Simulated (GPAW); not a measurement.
# Settings that the conductance of pentane-1,5-dithiol between two Cu chains needs, part 4 of 4

Aim: the cheapest settings that leave the conductance of pentane-1,5-dithiol between two Cu chains unchanged.

GPAW 26.7.0; GPAW LCAO, PAW setups; Landauer transmission from Green's functions with principal layers (ASE), zero bias.

So far, conductance (G₀): step 2 (base settings) 0.0183; step 14 (density threshold: conv = 0.1) 0.0208; step 15 (density threshold: conv = 0.01) 0.0208; step 17 (varying the density threshold: conv = 1e-06) 0.0183; step 19 (another cell) 0.0185.

### 20. Width of the vacuum box, box 8.6 × 8.7 Å

The cell differs from the one that the last finished run ended in (a 7.599 → 8.599 Å, b 7.689 → 8.689 Å).

File run.py:

```python
import json
import numpy as np
from ase import Atoms
from ase.transport.calculators import TransportCalculator
from gpaw import GPAW, FermiDirac
from gpaw.lcao.tools import get_lcao_hamiltonian
from scipy.linalg import eigh

# The junction with lead layers at both ends, along the third cell vector
device = Atoms(
    ['Cu', 'Cu', 'Cu', 'Cu', 'Cu', 'S', 'H', 'H', 'C', 'C', 'H', 'H', 'H', 'C', 'H', 'H', 'H', 'C', 'C', 'H', 'H', 'S', 'Cu', 'Cu', 'Cu', 'Cu', 'Cu'],
    positions=[
        [4.29973, 4.34448, 1.15000],
        [4.29973, 4.34448, 3.45000],
        [4.29973, 4.34448, 5.75000],
        [4.29973, 4.34448, 8.05000],
        [4.29973, 4.34448, 10.35000],
        [5.17257, 2.62960, 11.62806],
        [6.84604, 3.52176, 13.09647],
        [6.84582, 1.75001, 13.10133],
        [6.20332, 2.63602, 13.12243],
        [5.33407, 2.63808, 14.37707],
        [4.68566, 3.52333, 14.38501],
        [4.68289, 1.75485, 14.38530],
        [6.84946, 3.51917, 15.64182],
        [6.19735, 2.63718, 15.64182],
        [6.84748, 1.75372, 15.64182],
        [4.68288, 1.75487, 16.89834],
        [4.68568, 3.52334, 16.89864],
        [5.33407, 2.63809, 16.90657],
        [6.20332, 2.63601, 18.16121],
        [6.84581, 1.75000, 18.18231],
        [6.84606, 3.52175, 18.18717],
        [5.17257, 2.62960, 19.65558],
        [4.29973, 4.34448, 20.93364],
        [4.29973, 4.34448, 23.23364],
        [4.29973, 4.34448, 25.53364],
        [4.29973, 4.34448, 27.83364],
        [4.29973, 4.34448, 30.13364]],
    cell=[[8.59946, 0.0, 0.0], [0.0, 8.68896, 0.0], [0.0, 0.0, 31.28364]],
    pbc=True)

# One principal layer of the lead: the first 3 atoms of the device
lead = Atoms(
    ['Cu', 'Cu', 'Cu'],
    positions=[
        [4.29973, 4.34448, 1.15000],
        [4.29973, 4.34448, 3.45000],
        [4.29973, 4.34448, 5.75000]],
    cell=[[8.59946, 0.0, 0.0], [0.0, 8.68896, 0.0], [0.0, 0.0, 6.9]],
    pbc=True)

settings = dict(mode='lcao', basis='szp(dzp)', xc='PBE', h=0.2,
                occupations=FermiDirac(0.1), maxiter=250,
                mixer=dict(beta=0.1, nmaxold=8, weight=100.0),
                convergence=dict(density=0.0001))
energies = np.arange(-2, 2 + 1e-9, 0.05)
eta = 0.0001
n1, n2 = 1, 1
# k and -k transmit alike, so half of the mesh across the current serves
mesh = [(i, j) for i in range(n1) for j in range(n2) if (i, j) <= (-i % n1, -j % n2)]
weights = np.array([1 if (i, j) == (-i % n1, -j % n2) else 2 for i, j in mesh]) / (n1 * n2)

# [... helper functions left out ...]
fermi_lead = ground_state(lead, (1, 1, 16), 'lead.txt')
fermi_device = ground_state(device, (1, 1, 3), 'device.txt')
# [... loop over the mesh left out, but for ...]
        # Shift the lead onto the potential of the device's first layer
        shift = ((H[:, 0, 0] - H0[:, 0, 0]) / S0[0, 0]).real.mean()
# [...]
kT = 8.617333e-5 * 77
bias = [0.1, 0.2, 0.5, 1.0, 1.5, 2.0]
# [... integrals and printing left out ...]
```

The run is started by

```console
$ OMP_NUM_THREADS=1 OPENBLAS_NUM_THREADS=2 python run.py
```

Log:

```text
basis functions: device 193, principal layer 27
Fermi level: lead -3.6520 eV, device -3.5145 eV; lead shifted by -0.0048 eV
largest coupling past the next layer 4.61e-05 eV, largest misfit of the first layer 0.023 eV
  E-E_F (eV)   T (one spin)  [channel counts left out]
    -2.000    6.7808e-02
    -1.950    2.7631e-07
    -1.900    2.5221e-06
    -1.850    8.5988e-04
    -1.800    3.6488e-01
    -1.750    1.5197e-03
    -1.700    1.9336e-03
    -1.650    1.6662e-03
    -1.600    1.5923e-03
    -1.550    1.5096e-03
    -1.500    1.3305e-03
    -1.450    1.5684e-03
    -1.400    2.8747e-03
    -1.350    5.1810e-02
    -1.300    1.0782e-05
    -1.250    3.0901e-03
[...]
1.650    6.1832e-05
     1.700    5.8648e-05
     1.750    5.5730e-05
     1.800    5.3046e-05
     1.850    5.0571e-05
     1.900    4.8284e-05
     1.950    4.6166e-05
     2.000    4.4201e-05
conductance at 77 K: 0.0183 G0 a cell; thermopower 27.46 uV/K
current from the zero-bias T(E) at 0.1 V: 0.16061 uA
current from the zero-bias T(E) at 0.2 V: 0.49403 uA
current from the zero-bias T(E) at 0.5 V: 7.1628 uA
current from the zero-bias T(E) at 1.0 V: 11.334 uA
current from the zero-bias T(E) at 1.5 V: 11.474 uA
current from the zero-bias T(E) at 2.0 V: 11.533 uA
```

Wall time 2 min (2 threads of Intel Xeon Platinum 8259CL at 2.50GHz (Skylake/Cascade Lake), shared host); peak memory 0.98 GiB.

Numbers from this step:

```
conductance                                 : 0.01830 G₀
thermopower                                 : 27.46 μV/K
largest misfit of the first principal layer : 0.02293 eV
shift that aligns the lead                  : -0.004780 eV
transmission at the Fermi level (one spin)  : 0.01772
```

One spin. The transmission, zone mean by energy, zero at the Fermi level:

| energy (eV) | transmission, zone mean |
| --- | --- |
| -2.00 | 0.0678 |
| -1.85 | 8.6e-4 |
| -1.80 | 0.365 |
| -1.70 | 0.00193 |
| -1.60 | 0.00159 |
| -1.45 | 0.00157 |
| -1.30 | 1.1e-5 |
| -1.15 | 0.0243 |
| -1.05 | 0.0114 |
| -0.90 | 0.00242 |
| -0.75 | 0.00242 |
| -0.60 | 0.00614 |
| -0.50 | 0.0185 |
| -0.35 | 0.180 |
| -0.20 | 0.874 |
| -0.05 | 0.0395 |
| 0.00 | 0.0177 |
| 0.05 | 0.00960 |
| 0.20 | 0.00269 |
| 0.35 | 0.00115 |
| 0.50 | 6.1e-4 |
| 0.60 | 4.3e-4 |
| 0.75 | 2.8e-4 |
| 0.90 | 1.9e-4 |
| 1.05 | 1.4e-4 |
| 1.15 | 1.2e-4 |
| 1.30 | 9.5e-5 |
| 1.45 | 7.8e-5 |
| 1.60 | 6.5e-5 |
| 1.70 | 5.9e-5 |
| 1.85 | 5.1e-5 |
| 2.00 | 4.4e-5 |

Not self-consistent under bias; the bias window is split evenly. Table of current through one cell, from the zero-bias transmission by bias:

| bias (V) | current through one cell, from the zero-bias transmission (μA) |
| --- | --- |
| 0.100 | 0.161 |
| 0.200 | 0.494 |
| 0.500 | 7.16 |
| 1.000 | 11.3 |
| 1.500 | 11.5 |
| 2.000 | 11.5 |

The conductance equals that of the base run to 0.2 %.

### 21. Varying the width of the vacuum box, box 10.1 × 10.2 Å

The cell differs from the one that the last finished run ended in (a 8.599 → 10.099 Å, b 8.689 → 10.189 Å).

File run.py:

```python
import json
import numpy as np
from ase import Atoms
from ase.transport.calculators import TransportCalculator
from gpaw import GPAW, FermiDirac
from gpaw.lcao.tools import get_lcao_hamiltonian
from scipy.linalg import eigh

# The junction with lead layers at both ends, along the third cell vector
device = Atoms(
    ['Cu', 'Cu', 'Cu', 'Cu', 'Cu', 'S', 'H', 'H', 'C', 'C', 'H', 'H', 'H', 'C', 'H', 'H', 'H', 'C', 'C', 'H', 'H', 'S', 'Cu', 'Cu', 'Cu', 'Cu', 'Cu'],
    positions=[
        [5.04973, 5.09448, 1.15000],
        [5.04973, 5.09448, 3.45000],
        [5.04973, 5.09448, 5.75000],
        [5.04973, 5.09448, 8.05000],
        [5.04973, 5.09448, 10.35000],
        [5.92257, 3.37960, 11.62806],
        [7.59604, 4.27176, 13.09647],
        [7.59582, 2.50001, 13.10133],
        [6.95332, 3.38602, 13.12243],
        [6.08407, 3.38808, 14.37707],
        [5.43566, 4.27333, 14.38501],
        [5.43289, 2.50485, 14.38530],
        [7.59946, 4.26917, 15.64182],
        [6.94735, 3.38718, 15.64182],
        [7.59748, 2.50372, 15.64182],
        [5.43288, 2.50487, 16.89834],
        [5.43568, 4.27334, 16.89864],
        [6.08407, 3.38809, 16.90657],
        [6.95332, 3.38601, 18.16121],
        [7.59581, 2.50000, 18.18231],
        [7.59606, 4.27175, 18.18717],
        [5.92257, 3.37960, 19.65558],
        [5.04973, 5.09448, 20.93364],
        [5.04973, 5.09448, 23.23364],
        [5.04973, 5.09448, 25.53364],
        [5.04973, 5.09448, 27.83364],
        [5.04973, 5.09448, 30.13364]],
    cell=[[10.09946, 0.0, 0.0], [0.0, 10.18896, 0.0], [0.0, 0.0, 31.28364]],
    pbc=True)

# One principal layer of the lead: the first 3 atoms of the device
lead = Atoms(
    ['Cu', 'Cu', 'Cu'],
    positions=[
        [5.04973, 5.09448, 1.15000],
        [5.04973, 5.09448, 3.45000],
        [5.04973, 5.09448, 5.75000]],
    cell=[[10.09946, 0.0, 0.0], [0.0, 10.18896, 0.0], [0.0, 0.0, 6.9]],
    pbc=True)

settings = dict(mode='lcao', basis='szp(dzp)', xc='PBE', h=0.2,
                occupations=FermiDirac(0.1), maxiter=250,
                mixer=dict(beta=0.1, nmaxold=8, weight=100.0),
                convergence=dict(density=0.0001))
energies = np.arange(-2, 2 + 1e-9, 0.05)
eta = 0.0001
n1, n2 = 1, 1
# k and -k transmit alike, so half of the mesh across the current serves
mesh = [(i, j) for i in range(n1) for j in range(n2) if (i, j) <= (-i % n1, -j % n2)]
weights = np.array([1 if (i, j) == (-i % n1, -j % n2) else 2 for i, j in mesh]) / (n1 * n2)

# [... helper functions left out ...]
fermi_lead = ground_state(lead, (1, 1, 16), 'lead.txt')
fermi_device = ground_state(device, (1, 1, 3), 'device.txt')
# [... loop over the mesh left out, but for ...]
        # Shift the lead onto the potential of the device's first layer
        shift = ((H[:, 0, 0] - H0[:, 0, 0]) / S0[0, 0]).real.mean()
# [...]
kT = 8.617333e-5 * 77
bias = [0.1, 0.2, 0.5, 1.0, 1.5, 2.0]
# [... integrals and printing left out ...]
```

Log:

```text
basis functions: device 193, principal layer 27
Fermi level: lead -3.8921 eV, device -3.8122 eV; lead shifted by -0.0031 eV
largest coupling past the next layer 4.61e-05 eV, largest misfit of the first layer 0.023 eV
  E-E_F (eV)   T (one spin)  channels
    -2.000    6.8297e-02    1.0000
    -1.950    3.8636e-07    1.0000
    -1.900    2.4394e-06    1.0000
[...]
1.950    4.4970e-05    1.0000
     2.000    4.3045e-05    1.0000
conductance at 77 K: 0.018359 G0 a cell; thermopower 27.64 uV/K
current from the zero-bias T(E) at 0.1 V: 0.16136 uA
current from the zero-bias T(E) at 0.2 V: 0.49899 uA
current from the zero-bias T(E) at 0.5 V: 7.2057 uA
current from the zero-bias T(E) at 1.0 V: 11.354 uA
current from the zero-bias T(E) at 1.5 V: 11.494 uA
current from the zero-bias T(E) at 2.0 V: 11.553 uA
```

Run time: 2.4 min. Hardware: 2 threads; peak memory 1.2 GiB.

The conductance, 0.0184 G₀, lies 0.3 % above that of the base run.

### 22. Varying the width of the vacuum box, box 13.6 × 13.7 Å

The cell differs from the one that the last finished run ended in (a 10.099 → 13.599 Å, b 10.189 → 13.689 Å).

File run.py:

```python
import json
import numpy as np
from ase import Atoms
from ase.transport.calculators import TransportCalculator
from gpaw import GPAW, FermiDirac
from gpaw.lcao.tools import get_lcao_hamiltonian
from scipy.linalg import eigh

# The junction with lead layers at both ends, along the third cell vector
device = Atoms(
    ['Cu', 'Cu', 'Cu', 'Cu', 'Cu', 'S', 'H', 'H', 'C', 'C', 'H', 'H', 'H', 'C', 'H', 'H', 'H', 'C', 'C', 'H', 'H', 'S', 'Cu', 'Cu', 'Cu', 'Cu', 'Cu'],
    positions=[
        [6.79973, 6.84448, 1.15000],
        [6.79973, 6.84448, 3.45000],
        [6.79973, 6.84448, 5.75000],
        [6.79973, 6.84448, 8.05000],
        [6.79973, 6.84448, 10.35000],
        [7.67257, 5.12960, 11.62806],
        [9.34604, 6.02176, 13.09647],
        [9.34582, 4.25001, 13.10133],
        [8.70332, 5.13602, 13.12243],
        [7.83407, 5.13808, 14.37707],
        [7.18566, 6.02333, 14.38501],
        [7.18289, 4.25485, 14.38530],
        [9.34946, 6.01917, 15.64182],
        [8.69735, 5.13718, 15.64182],
        [9.34748, 4.25372, 15.64182],
        [7.18288, 4.25487, 16.89834],
        [7.18568, 6.02334, 16.89864],
        [7.83407, 5.13809, 16.90657],
        [8.70332, 5.13601, 18.16121],
        [9.34581, 4.25000, 18.18231],
        [9.34606, 6.02175, 18.18717],
        [7.67257, 5.12960, 19.65558],
        [6.79973, 6.84448, 20.93364],
        [6.79973, 6.84448, 23.23364],
        [6.79973, 6.84448, 25.53364],
        [6.79973, 6.84448, 27.83364],
        [6.79973, 6.84448, 30.13364]],
    cell=[[13.59946, 0.0, 0.0], [0.0, 13.68896, 0.0], [0.0, 0.0, 31.28364]],
    pbc=True)

# One principal layer of the lead: the first 3 atoms of the device
lead = Atoms(
    ['Cu', 'Cu', 'Cu'],
    positions=[
        [6.79973, 6.84448, 1.15000],
        [6.79973, 6.84448, 3.45000],
        [6.79973, 6.84448, 5.75000]],
    cell=[[13.59946, 0.0, 0.0], [0.0, 13.68896, 0.0], [0.0, 0.0, 6.9]],
    pbc=True)

settings = dict(mode='lcao', basis='szp(dzp)', xc='PBE', h=0.2,
                occupations=FermiDirac(0.1), maxiter=250,
                mixer=dict(beta=0.1, nmaxold=8, weight=100.0),
                convergence=dict(density=0.0001))
energies = np.arange(-2, 2 + 1e-9, 0.05)
eta = 0.0001
n1, n2 = 1, 1
# k and -k transmit alike, so half of the mesh across the current serves
mesh = [(i, j) for i in range(n1) for j in range(n2) if (i, j) <= (-i % n1, -j % n2)]
weights = np.array([1 if (i, j) == (-i % n1, -j % n2) else 2 for i, j in mesh]) / (n1 * n2)

# [... helper functions left out ...]
fermi_lead = ground_state(lead, (1, 1, 16), 'lead.txt')
fermi_device = ground_state(device, (1, 1, 3), 'device.txt')
# [... loop over the mesh left out, but for ...]
        # Shift the lead onto the potential of the device's first layer
        shift = ((H[:, 0, 0] - H0[:, 0, 0]) / S0[0, 0]).real.mean()
# [...]
kT = 8.617333e-5 * 77
bias = [0.1, 0.2, 0.5, 1.0, 1.5, 2.0]
# [... integrals and printing left out ...]
```

Log:

```text
basis functions: device 193, principal layer 27
Fermi level: lead -4.1771 eV, device -4.1649 eV; lead shifted by 0.0001 eV
largest coupling past the next layer 4.61e-05 eV, largest misfit of the first layer 0.023 eV
  E-E_F (eV)   T (one spin)  channels
    -2.000    6.6727e-02    1.0000
    -1.950    4.7828e-08    1.0000
    -1.900    1.7816e-06    1.0000
[...]
1.950    4.3924e-05    1.0000
     2.000    4.2038e-05    1.0000
conductance at 77 K: 0.018385 G0 a cell; thermopower 27.82 uV/K
current from the zero-bias T(E) at 0.1 V: 0.16182 uA
current from the zero-bias T(E) at 0.2 V: 0.50327 uA
current from the zero-bias T(E) at 0.5 V: 7.2621 uA
current from the zero-bias T(E) at 1.0 V: 11.394 uA
current from the zero-bias T(E) at 1.5 V: 11.533 uA
current from the zero-bias T(E) at 2.0 V: 11.592 uA
```

The job ended after 3.3 min (2 threads; peak memory 1.8 GiB).

The conductance, 0.0184 G₀, lies 0.5 % above that of the base run.

### 23. Width of the vacuum box, box 15.6 × 15.7 Å

The cell differs from the one that the last finished run ended in (a 13.599 → 15.599 Å, b 13.689 → 15.689 Å).

File run.py:

```python
import json
import numpy as np
from ase import Atoms
from ase.transport.calculators import TransportCalculator
from gpaw import GPAW, FermiDirac
from gpaw.lcao.tools import get_lcao_hamiltonian
from scipy.linalg import eigh

# The junction with lead layers at both ends, along the third cell vector
device = Atoms(
    ['Cu', 'Cu', 'Cu', 'Cu', 'Cu', 'S', 'H', 'H', 'C', 'C', 'H', 'H', 'H', 'C', 'H', 'H', 'H', 'C', 'C', 'H', 'H', 'S', 'Cu', 'Cu', 'Cu', 'Cu', 'Cu'],
    positions=[
        [7.79973, 7.84448, 1.15000],
        [7.79973, 7.84448, 3.45000],
        [7.79973, 7.84448, 5.75000],
        [7.79973, 7.84448, 8.05000],
        [7.79973, 7.84448, 10.35000],
        [8.67257, 6.12960, 11.62806],
        [10.34604, 7.02176, 13.09647],
        [10.34582, 5.25001, 13.10133],
        [9.70332, 6.13602, 13.12243],
        [8.83407, 6.13808, 14.37707],
        [8.18566, 7.02333, 14.38501],
        [8.18289, 5.25485, 14.38530],
        [10.34946, 7.01917, 15.64182],
        [9.69735, 6.13718, 15.64182],
        [10.34748, 5.25372, 15.64182],
        [8.18288, 5.25487, 16.89834],
        [8.18568, 7.02334, 16.89864],
        [8.83407, 6.13809, 16.90657],
        [9.70332, 6.13601, 18.16121],
        [10.34581, 5.25000, 18.18231],
        [10.34606, 7.02175, 18.18717],
        [8.67257, 6.12960, 19.65558],
        [7.79973, 7.84448, 20.93364],
        [7.79973, 7.84448, 23.23364],
        [7.79973, 7.84448, 25.53364],
        [7.79973, 7.84448, 27.83364],
        [7.79973, 7.84448, 30.13364]],
    cell=[[15.59946, 0.0, 0.0], [0.0, 15.68896, 0.0], [0.0, 0.0, 31.28364]],
    pbc=True)

# One principal layer of the lead: the first 3 atoms of the device
lead = Atoms(
    ['Cu', 'Cu', 'Cu'],
    positions=[
        [7.79973, 7.84448, 1.15000],
        [7.79973, 7.84448, 3.45000],
        [7.79973, 7.84448, 5.75000]],
    cell=[[15.59946, 0.0, 0.0], [0.0, 15.68896, 0.0], [0.0, 0.0, 6.9]],
    pbc=True)

settings = dict(mode='lcao', basis='szp(dzp)', xc='PBE', h=0.2,
                occupations=FermiDirac(0.1), maxiter=250,
                mixer=dict(beta=0.1, nmaxold=8, weight=100.0),
                convergence=dict(density=0.0001))
energies = np.arange(-2, 2 + 1e-9, 0.05)
eta = 0.0001
n1, n2 = 1, 1
# k and -k transmit alike, so half of the mesh across the current serves
mesh = [(i, j) for i in range(n1) for j in range(n2) if (i, j) <= (-i % n1, -j % n2)]
weights = np.array([1 if (i, j) == (-i % n1, -j % n2) else 2 for i, j in mesh]) / (n1 * n2)

# [... helper functions left out ...]
fermi_lead = ground_state(lead, (1, 1, 16), 'lead.txt')
fermi_device = ground_state(device, (1, 1, 3), 'device.txt')
# [... loop over the mesh left out, but for ...]
        # Shift the lead onto the potential of the device's first layer
        shift = ((H[:, 0, 0] - H0[:, 0, 0]) / S0[0, 0]).real.mean()
# [...]
kT = 8.617333e-5 * 77
bias = [0.1, 0.2, 0.5, 1.0, 1.5, 2.0]
# [... integrals and printing left out ...]
```

Log:

```text
basis functions: device 193, principal layer 27
Fermi level: lead -4.2614 eV, device -4.2692 eV; lead shifted by 0.0006 eV
largest coupling past the next layer 4.61e-05 eV, largest misfit of the first layer 0.023 eV
  E-E_F (eV)   T (one spin)  channels
    -2.000    6.7187e-02    1.0000
    -1.950    1.1433e-07    1.0000
    -1.900    1.8693e-06    1.0000
[...]
1.950    4.3651e-05    1.0000
     2.000    4.1774e-05    1.0000
conductance at 77 K: 0.018362 G0 a cell; thermopower 27.84 uV/K
current from the zero-bias T(E) at 0.1 V: 0.16166 uA
current from the zero-bias T(E) at 0.2 V: 0.50334 uA
current from the zero-bias T(E) at 0.5 V: 7.2589 uA
current from the zero-bias T(E) at 1.0 V: 11.398 uA
current from the zero-bias T(E) at 1.5 V: 11.538 uA
current from the zero-bias T(E) at 2.0 V: 11.597 uA
```

Run time: 4.1 min. Hardware: 2 threads; peak memory 2.3 GiB.

The conductance, 0.0184 G₀, lies 0.4 % above that of the base run.

### 24. Convergence in the width of the vacuum box

The runs and the base run on one axis.

This step: convergence of the conductance (GPAW 26.7.0).

Conductance against width of the vacuum box:

| width of the vacuum box (Å) | conductance (G₀) |
| --- | --- |
| 7.60 | 0.0185 |
| 8.60 | 0.0183 |
| 10.10 | 0.0184 |
| 11.60 | 0.0183 |
| 13.60 | 0.0184 |
| 15.60 | 0.0184 |

### 25. Summary of results

- conductance at the base settings: 0.0183 G₀
- range over the energy step (0.0125 to 0.2 eV): 0.0181 to 0.0189 G₀
- range over the grid spacing (0.14 to 0.3 Å): 0.0180 to 0.0184 G₀
- range over the density threshold (1.0e-6 to 0.1): 0.0183 to 0.0208 G₀
- range over the width of the vacuum box (7.6 to 15.6 Å): 0.0183 to 0.0185 G₀

At the base settings the conductance, averaged at 77 K, is 0.0183 G₀. In the energy step, 0.05 eV already gives the conductance within 3 % of the finest value tried; currents at finite bias may need more. In the grid spacing, no value tried moves the conductance by 3 %. In the density threshold, 0.001 already gives the conductance within 3 % of the finest value tried; currents at finite bias may need more. In the width of the vacuum box, no value tried moves the conductance by 3 %. The thresholds 0.01 and 0.1 ended after the same number of SCF steps: the energy test stopped those runs, so they are one result, not a plateau. Over the ranges tried, the density threshold moves it most, counted as a ratio. The geometry was built from estimated bond lengths and not relaxed, so the numbers describe this model structure. Semilocal functionals put molecular levels too near the Fermi level, so such conductances usually come out too high, and chain electrodes have a sharper density of states than real ones. An evenly spaced straight chain is an idealisation: free chains tend to dimerise, zigzag or, where a band edge lies near the Fermi level, turn magnetic. The currents use the zero-bias T(E) throughout, which holds only while the bias is small against the distance to the nearest feature.

[Logs are printed without paths, hosts, clocks, repeated set-up lines and the standing remarks that a program may print on its own settings, such as how far it seeks lower states.]

[Hosts, paths, dates, database ids (printed as entryN), source tags and the programs' standing remarks are cut or masked in the printed files.]
